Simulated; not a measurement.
# ZrSe2 (1T monolayer): band edges against the vacuum level

Wanted: ionisation potential and electron affinity of ZrSe2 (1T monolayer) from density functionals and G0W0.

Calculated with an electronic-structure code; density functionals and G0W0, plane waves, PAW, Coulomb interaction cut off across the vacuum.

**1. Set-up**

The cell holds 3 atoms: 1 Zr and 2 Se. Cell: a = 3.711 Å, b = 3.711 Å, c = 29.500 Å, α = 90.0°, β = 90.0°, γ = 120.0°. Vacuum lies along c.

The structure was relaxed with PBEsol-D3(BJ). The runs that relaxed it are not among those shown. The Coulomb interaction is cut off across the vacuum.

**2. PBEsol, 6×6×1 mesh**

The cheap functional maps the bands first; the places of the edges decide which points the dearer methods must see.

This step: DFT, PBEsol, plane waves, PAW; PAW set soft_1.

Input file input.yaml:

```yaml
crystal:
  lattice:
    - [3.7111983336, 0.0, 0.0]
    - [-1.8555991668, 3.2139920354, 0.0]
    - [0.0, 0.0, 29.5]
  atoms:
    - { symbol: Zr, position: [0.0, 0.0, 0.5] }
    - { symbol: Se, position: [0.3333333333, 0.6666666667, 0.55371567] }
    - { symbol: Se, position: [0.6666666667, 0.3333333333, 0.44628433] }
  periodic: [true, true, false]
kpoints:
  mp_grid: { grid: [6, 6, 1] }
  band_path:
    path:
      - [0, 0, 0]
      - [0.5, 0, 0]
      - [0.3333333333333, 0.3333333333333, 0]
      - [0, 0, 0]
    npoints: 10
hamiltonian:
  xc: pbesol
  pseudopotentials: { kind: paw, paw: { folder: soft_1 }, xc_functional: pbe }
scf:
  occupations: { method: fermi_dirac, width: 0.02 }
  n_extra_bands: 5
output:
  eigenvalues: true
  write_density: true
  write_potential: true
  elf: true
  volumetric_format: npy
```

Launch:

```bash
$ dft run input.yaml --threads 8 --pin off --max-ram 17510MiB --backend cpu --events-out ev --progress --plain --runs-dir out
```

Numbers of over 12 decimals in the logs are rounded to 6 here.

Log:

```text
scf.n_extra_bands = 5 over 22 filled bands (N_el = 44.0): the run solves 27 bands
Engine: dft, aarch64-unknown-linux-gnu
Pseudopotentials: kind: paw
Pseudopotential: Zr, paw, valence charge 12, recommended cutoff 420 eV (normal), soft_1/Zr.paw
Pseudopotential: Se, paw, valence charge 16, recommended cutoff 420 eV (normal), soft_1/Se.paw
Functional definition: PBEsol
  exchange = pbesol_x
  correlation = pbesol_c
Crystal: 3 atoms, lattice volume = 351.869 Å³
Basis set: ecut = 420 eV, 6867 PW (Γ)
Bands: 27, of which v1, the nominal top of the filled ones, is band 22 counted from 1 (21 counted from 0)
Symmetry: 12 space group operations
Space group: P-3m1 (ITA 164), of the structure as read, at distance tolerance 7.1e-5 Å
k-points: 7 of 36
Non-local potential: Zr, projectors of the file, l = 0: 3, l = 1: 2, l = 2: 2, l = 3: 1
Non-local potential: Se, projectors of the file, l = 0: 2, l = 1: 2, l = 2: 3, l = 3: 1
PAW form: soft (Blöchl's): semilocal exchange-correlation on the pseudo side does not see the compensation charge
PAW frozen core: Zr, regenerated for the run's functional, and the local potential with it (the file was generated under x = pbe(κ = 0.804, μ = 0.219515), c = pbe(β = 0.066725))
PAW frozen core: Se, regenerated for the run's functional, and the local potential with it (the file was generated under x = pbe(κ = 0.804, μ = 0.219515), c = pbe(β = 0.066725))
PAW one-centre angular grid: Zr, 590 points (default); XC on 64 Gauss nodes
PAW one-centre angular grid: Se, 590 points (default); XC on 64 Gauss nodes
Initial density: superposition of atomic densities (neutral atoms: chi_scale 0, normalization atom)
Initial wavefunctions: pseudopotential atomic-orbital guess
Functional: x = pbesol(κ = 0.804, μ = 0.123457), c = pbesol(β = 0.046)
SCF iter   1: F=—  HF=-14981.542921 eV  |F-HF|=—  |Δ(HF+E_count)|=         —  Δρ=1.72e-2  dr2=1.60e0  ethr=3.10e-3  ⟨swp⟩=14.3  Hψ=1232  notcnv=0
preconditioner: auto → Resta (q_TF=auto, 1.929 Å⁻¹)  ε∞=1.9  [insulator: Δε(μ)=0.795 eV  Ē_g=8.465 eV  σ=0.020 eV  W_gap=1.00  n_scr=18 (ndim 8)  ℏωp=7.9 eV  f_vac=0.760  D(μ)=0.00/eV (n_scr^D=0)  ε∞_Penn≈1.9  vacuum switching on, ρ_ref=5.2e-3 e/Å³]
SCF iter   2: F=—  HF=-14981.059942 eV  |F-HF|=—  |Δ(HF+E_count)|=   4.83e-1  Δρ=6.85e-3  dr2=2.03e-1  ethr=3.10e-3  ⟨swp⟩=3.9  Hψ=409  notcnv=0  defer=6
SCF iter   3: F=—  HF=-14981.038912 eV  |F-HF|=—  |Δ(HF+E_count)|=   2.10e-2  Δρ=3.96e-3  dr2=1.12e-1  ethr=4.62e-4  ⟨swp⟩=3.6  Hψ=377  notcnv=0  defer=6
SCF iter   4: F=—  HF=-14981.023453 eV  |F-HF|=—  |Δ(HF+E_count)|=   1.55e-2  Δρ=1.64e-3  dr2=1.04e-2  ethr=2.54e-4  ⟨swp⟩=3.4  Hψ=292  notcnv=0  defer=6
SCF iter   5: F=—  HF=-14981.023325 eV  |F-HF|=—  |Δ(HF+E_count)|=   1.29e-4  Δρ=3.46e-4  dr2=3.52e-4  ethr=2.36e-5  ⟨swp⟩=3.3  Hψ=347  notcnv=0  defer=6
SCF iter   6: F=—  HF=-14981.023496 eV  |F-HF|=—  |Δ(HF+E_count)|=   1.72e-4  Δρ=1.18e-4  dr2=3.04e-5  ethr=7.99e-7  ⟨swp⟩=3.1  Hψ=394  notcnv=0  defer=6
SCF iter   7: F=—  HF=-14981.023511 eV  |F-HF|=—  |Δ(HF+E_count)|=   1.44e-5  Δρ=2.37e-5  dr2=3.59e-6  ethr=6.90e-8  ⟨swp⟩=2.9  Hψ=310  notcnv=0  defer=6
SCF iter   8: F=—  HF=-14981.023511 eV  |F-HF|=—  |Δ(HF+E_count)|=   1.01e-7  Δρ=9.32e-6  dr2=2.26e-7  ethr=8.16e-9  ⟨swp⟩=2.9  Hψ=273  notcnv=0  defer=6
SCF iter   9: F=-14981.023511 eV  HF=-14981.023511 eV  |F-HF|=1.38e-9  |Δ(HF+E_count)|=   7.23e-8  Δρ=2.16e-6  dr2=7.15e-9  ethr=2.27e-10  ⟨swp⟩=12.7  Hψ=684  notcnv=0
SCF 1 converged in 9 iterations: F = -14981.023511 eV  dr2 = 7.15e-9
[...]
NSCF: frozen V_eff on 31 k-points
WARN: The output density's exchange-correlation potential varies sharply where the density is thin. Do not read a vacuum level from v_tot or v_xc, or from such a field of the output density. On a cell that repeats whose density bears no net charge and no dipole along the vacuum's axis use v_es (v_loc + v_h of the components); under efield.dipole_correction with no amplitude use v_es + v_field, which holds any externa [...]
SCF converged after 9 iterations
Free energy (F): -14981.023511 eV
Harris-Foulkes:  -14981.023511 eV  (|F-HF|=1.38e-9)
Internal energy: -14981.023409 eV  (E = F + TS)
E sigma→0 (E₀):  -14981.023460 eV
Entropy (-TS):   -0.000102 eV (-0.034 meV/atom)
Fermi energy:    -5.341571 eV
--- Per-component energies (eV) ---
  E_band       = -1523.078001
  E_kinetic    = 538.670511
  E_local      = -90038.132825  (includes V_loc(G=0)·N_el)
  E_nonlocal   = -631.264129
  E_hartree    = 44722.434160
  E_xc         = -323.628644
  E_vxc        = -364.011356  (∫ρ·V_xc dr)
  E_paw        = -7081.915537  (= ΣΔE_a)
  E_vpaw       = -473.205454  (= ΣTr[D̂ρ^β])
  E_aug_tail   = -0.000769  (compensation charges beyond the density's cutoff)
  E_ewald      = 37830.631199
  E_core_change = 2.182625  (= ΣΔE_core)
  E_smearing   = -0.000102  (= −TS)
  E_closure    = -0.000000  (closes the sum)
  Σ components = -14981.023511   (vs F -14981.023511, Δ=0.00e0)
--- Band table (eV; the first three rows and the last of 7) ---
  k-point 0: bands = [... 18 lower, -8.0686, -6.8202, -5.4556, -5.4556, -4.4337, -4.4337, -3.9203, -0.9445, ... 1 higher]
  k-point 1: bands = [... 18 lower, -7.9491, -7.2053, -6.3376, -6.1916, -4.5154, -3.6166, -3.3779, -1.8471, ... 1 higher]
  k-point 2: bands = [... 18 lower, -8.4023, -7.9381, -6.7974, -6.5871, -5.0212, -2.9926, -2.7630, -1.1121, ... 1 higher]
  k-point 6: bands = [... 18 lower, -9.1310, -7.7740, -7.7740, -7.6357, -3.5866, -3.0686, -3.0686, -0.9549, ... 1 higher]
```

Wall time 2.1 s (8 threads of Arm Neoverse V1, shared host); peak memory 0.7 GiB; 14 s of CPU time.

This step gave:

```
filled bands                    : 22
gap                             : 0.2362 eV
valence top at                  : Γ
conduction bottom at            : M
least direct gap                : 1.022 eV
cell height                     : 29.5 Å
thickness between outer atoms   : 3.169 Å
ionisation potential (top face) : 5.456 eV
electron affinity (top face)    : 5.219 eV
```

The gap is indirect, with the least direct gap 0.79 eV higher.

The planar mean of the electrostatic potential energy by height above the sheet's middle:

```tsv
height above the sheet's middle (Å)	planar mean of the electrostatic potential energy (eV)
-5.0	-0.00134
-4.5	-0.00618
-4.0	-0.0274
-3.5	-0.127
-3.0	-0.597
-2.5	-2.83
-2.0	-6.55
-1.5	-7.29
-1.0	-10.1
-0.5	-14.3
0.0	-18.0
0.5	-14.3
1.0	-10.1
1.5	-7.29
2.0	-6.55
2.5	-2.83
3.0	-0.597
3.5	-0.127
4.0	-0.0274
4.5	-0.00618
5.0	-0.00134
```

**3. HSE06, 6×6×1 mesh**

HSE06 mixes in a quarter of exact exchange at short range. Exchange couples all pairs of k points, which makes a full band path dear, so levels are read on the mesh and at chosen points.

This step: DFT, HSE06, plane waves, PAW; PAW set soft_1.

Input file input.yaml:

```yaml
crystal:
  lattice:
    - [3.7111983336, 0.0, 0.0]
    - [-1.8555991668, 3.2139920354, 0.0]
    - [0.0, 0.0, 29.5]
  atoms:
    - { symbol: Zr, position: [0.0, 0.0, 0.5] }
    - { symbol: Se, position: [0.3333333333, 0.6666666667, 0.55371567] }
    - { symbol: Se, position: [0.6666666667, 0.3333333333, 0.44628433] }
  periodic: [true, true, false]
kpoints:
  mp_grid: { grid: [6, 6, 1] }
  band_path:
    path: [[0.0, 0.0, 0.0], [0.5, 0.0, 0.0], [0.3333333333, 0.3333333333, 0.0]]
    npoints: 1
hamiltonian:
  xc: hse06
  pseudopotentials: { kind: paw, paw: { folder: soft_1 } }
scf:
  occupations: { method: fixed }
  n_extra_bands: 5
output:
  eigenvalues: true
```

Log:

```text
[...]
davidson cushion auto → on  (no smearing: the cushion is to keep the highest requested band from converging to the state above it; pin scf.eigensolver.cushion to override)
Crystal: 3 atoms, lattice volume = 351.869 Å³
Basis set: ecut = 420 eV, 6867 PW (Γ)
Bands: 27, of which v1, the nominal top of the filled ones, is band 22 counted from 1 (21 counted from 0)
Symmetry: 12 space group operations
[...]
k-points: 7 of 36
[...]
iter 1 solved again at ethr=3.67e-3 eV; its pass at ethr=1.00e-1 eV (dr2=1.61e0 eV) is discarded
[...]
SCF iter   8: F=-15126.035610 eV  HF=-15126.035611 eV  |F-HF|=1.56e-6  |Δ(HF+E_count)|=   3.63e-6  Δρ=1.77e-5  dr2=1.59e-6  ethr=2.86e-8  ⟨swp⟩=3.1  Hψ=453  notcnv=0  defer=1
SCF 1 stopped early in 8 iterations: F = -15126.035610 eV  dr2 = 1.59e-6
[...]
NSCF: frozen V_eff on 3 k-points
hybrid SCF converged: 2 outer / 11 inner (+8 warm-up), last move |dexx| = 1.00e-6 eV, tail = 6.84e-8 eV
Stability not checked: this state was not tested for a lower state beside it, because the functional holds exact exchange (a hybrid, or Hartree-Fock), whose exchange loop this test does not read (fock_operator; see scf.lower_state_search)
Free energy (F): -15131.664740 eV
Frozen-core exchange: fock
[...]
Internal energy: -15131.664740 eV  (E = F + TS)
E sigma→0 (E₀):  -15131.664740 eV
Fermi energy:    -5.964818 eV
[...]
--- Band table (eV; the first three rows and the last of 7) ---
  k-point 0: bands = [... 18 lower, -8.8769, -7.4302, -5.9648, -5.9648, -4.1507, -4.1507, -3.5495, -0.6855, ... 1 higher]
  k-point 1: bands = [... 18 lower, -8.7558, -7.8080, -6.9308, -6.7068, -4.2455, -3.2933, -3.0050, -1.5470, ... 1 higher]
  k-point 2: bands = [... 18 lower, -9.1919, -8.7415, -7.4410, -7.2113, -4.8016, -2.5497, -2.2977, -0.7709, ... 1 higher]
  k-point 6: bands = [... 18 lower, -10.0128, -8.5356, -8.5356, -8.4112, -3.1787, -2.6413, -2.6413, -0.6031, ... 1 higher]
  the weakly bound empty levels are not read free of the cell's end (exact_exchange)
```

Run time: 40 s. Hardware: 8 threads; peak memory 5 GiB; 4.7 min of CPU time.

Numbers from this step:

* gap: 0.9343 eV
* valence top at: Γ
* conduction bottom at: M
* least direct gap: 1.814 eV
* cell height: 29.5 Å
* thickness between outer atoms: 3.169 Å
* ionisation potential (top face): 5.965 eV
* electron affinity (top face): 5.031 eV
* exact-exchange fraction: 0.25

The gap stands +0.70 eV against PBEsol.

**4. G0W0@PBEsol, 231 bands, 6×6×1 mesh**

Now the one-shot GW correction: screening in the RPA, then the self-energy of the levels asked for. This step takes PAW set soft_1 files.

This step: G0W0 on PBEsol, plane waves, PAW; PAW set soft_1.

Input file input.yaml:

```yaml
crystal:
  lattice:
    - [3.7111983336, 0.0, 0.0]
    - [-1.8555991668, 3.2139920354, 0.0]
    - [0.0, 0.0, 29.5]
  atoms:
    - { symbol: Zr, position: [0.0, 0.0, 0.5] }
    - { symbol: Se, position: [0.3333333333, 0.6666666667, 0.55371567] }
    - { symbol: Se, position: [0.6666666667, 0.3333333333, 0.44628433] }
  periodic: [true, true, false]
kpoints:
  mp_grid: { grid: [6, 6, 1] }
hamiltonian:
  xc: pbesol
  pseudopotentials: { kind: paw, paw: { folder: soft_1 }, xc_functional: pbe }
scf:
  occupations: { method: fixed }
gw:
  n_empty_bands: 209
  ecut_chi: 41
  qp_bands: [v2, c2]
  qp_kpoints: band_edges
  screening: { model: contour_deformation }
```

Log:

```text
[...]
Crystal: 3 atoms, lattice volume = 351.869 Å³
Basis set: ecut = 420 eV, 6867 PW (Γ)
Bands: 27, of which v1, the nominal top of the filled ones, is band 22 counted from 1 (21 counted from 0)
Symmetry: 12 space group operations
[...]
k-points: 7 of 36
[...]
3    24     -2.7732   -11.1096    -5.9066   -17.9389  0.6415    -1.7373    -1.8505  root ?
[...]
5    21     -7.6798   -17.0745     2.3859   -14.6118  0.6523    -7.7570    -7.7566  root
     5    22     -7.1011   -17.2338     2.4420   -14.6672  0.6611    -7.2270    -7.2257  root
     5    23     -4.2920   -10.4961    -4.2032   -15.4209  0.6736    -3.5110    -3.5704  root
     5    24     -3.1163   -10.5176    -5.1792   -16.5164  0.6532    -2.2187    -2.2967  root
[key lines of the parts left out:]
SCF converged after 8 iterations
Free energy (F): -14981.023496 eV
Fermi energy:    -5.455636 eV
```

The job ended after 30 s (8 threads; peak memory 2 GiB).

Numbers from this step:

```yaml
bands_summed: 231
plane_waves_in_the_screening_matrix: 181
g0w0_gap_on_the_mesh: 0.9066 eV
k_of_the_valence_top: 0, 0, 0
k_of_the_conduction_bottom: 0, -0.5, 0
starting_gap_on_the_mesh: 0.2360 eV
least_direct_g0w0_gap_on_the_computed_points: 1.817 eV
```

The gap on the mesh goes from 0.24 eV to 0.91 eV, a correction of +0.67 eV. Between the two edge states, bare exchange in place of the xc potential would open the gap by 6.13 eV, and correlation takes back 5.46 eV.

**5. G0W0@PBEsol, 540 bands, 6×6×1 mesh**

Bands and screening cutoff are moved together, since each hides the error of the other.

input.yaml: that of step 4 with these lines changed.

```diff
@@ -17,5 +17,6 @@
   occupations: { method: fixed }
+  convergence: { dr2_threshold: 1.0e-10 }
 gw:
-  n_empty_bands: 209
-  ecut_chi: 41
+  n_empty_bands: 518
+  ecut_chi: 75.0
   qp_bands: [v2, c2]
```

Log:

```text
[...]
Crystal: 3 atoms, lattice volume = 351.869 Å³
Basis set: ecut = 420 eV, 6867 PW (Γ)
Bands: 27, of which v1, the nominal top of the filled ones, is band 22 counted from 1 (21 counted from 0)
Symmetry: 12 space group operations
[...]
k-points: 7 of 36
[...]
1    24     -3.6166   -11.2210    -4.8447   -16.6315  0.6570    -3.0189    -3.0508  root
[...]
5    21     -7.6796   -17.0745     2.1667   -14.6118  0.6468    -7.9825    -7.9756  root
     5    22     -7.1009   -17.2338     2.2149   -14.6672  0.6548    -7.4633    -7.4525  root
     5    23     -4.2918   -10.4961    -4.4131   -15.4209  0.6686    -3.7553    -3.7800  root
     5    24     -3.1161   -10.5177    -5.4013   -16.5164  0.6481    -2.4840    -2.5185  root
[key lines of the parts left out:]
SCF converged after 11 iterations
Free energy (F): -14981.023496 eV
Fermi energy:    -5.455421 eV
```

It took 2.5 min on 8 threads; peak memory 5.3 GiB.

Numbers from this step:

```
bands summed                                 : 540
plane waves in the screening matrix          : 539
G0W0 gap on the mesh                         : 1.005 eV
k of the valence top                         : 0, 0, 0
k of the conduction bottom                   : 0, -0.5, 0
starting gap on the mesh                     : 0.2360 eV
least direct G0W0 gap on the computed points : 1.905 eV
```

Against the run with 6×6×1 mesh, 209 empty bands, screening to 41 eV, PAW set soft_1 files, the gap moves by +0.10 eV.

**6. Edges on one scale**

Energies in eV below the vacuum level of the top face. Times are wall times on 8 threads of Arm Neoverse V1, shared host, good to a factor of about two.

```tsv
level	mesh	ionisation potential	electron affinity	difference	time
PBEsol	6×6×1	5.46	5.22	0.24	2.1 s
HSE06	6×6×1	5.96	5.03	0.93	40 s
G0W0@PBEsol, 231 bands	6×6×1	5.42	4.52	0.91	30 s
G0W0@PBEsol, 540 bands	6×6×1	5.72	4.71	1.00	2.5 min
```

**7. Summary of results**

```
PBEsol                                           : IP 5.46 eV, EA 5.22 eV
HSE06                                            : IP 5.96 eV, EA 5.03 eV
G0W0@PBEsol, 540 bands (short of the band limit) : IP 5.72 eV, EA 4.71 eV
estimated G0W0 limit                             : IP 5.94 eV, EA 4.86 eV
known limits                                     : not at the basis limit; coarse mesh for a sheet; no spin-orbit coupling
```

What this shows: From 231 to 540 bands the ionisation potential grows by +0.30 eV while the gap changes by +0.10 eV. A line in one over the bands estimates limits of 5.94 eV and 4.86 eV. Against PBEsol, G0W0 at that limit moves the valence edge by −0.48 eV and the conduction edge by +0.36 eV. Absolute G0W0 levels, the valence edge above all, usually converge more slowly with bands than the gap, and all values hold for this one mesh. The mesh in the plane is coarse for a sheet; gap and any exciton binding can still move on denser ones. The many-body steps are scalar-relativistic: spin-orbit coupling is not in them.

[Paths, hosts, dates, memory and timing lines, banners, echoed tables and standing remarks are left out of the program output.]

[Logs are printed without paths, hosts, clocks, repeated set-up lines and the standing remarks that a program may print on its own settings, such as how far it seeks lower states.]

[Runs of the session that timed out or met a known fault of the program may be left out.]

[Cells called generated may have been cut or substituted from an entry of the Crystallography Open Database or the Materials Project.]

[Hosts, paths, dates, database ids (printed as entryN), source tags and the programs' standing remarks are cut or masked in the printed files.]
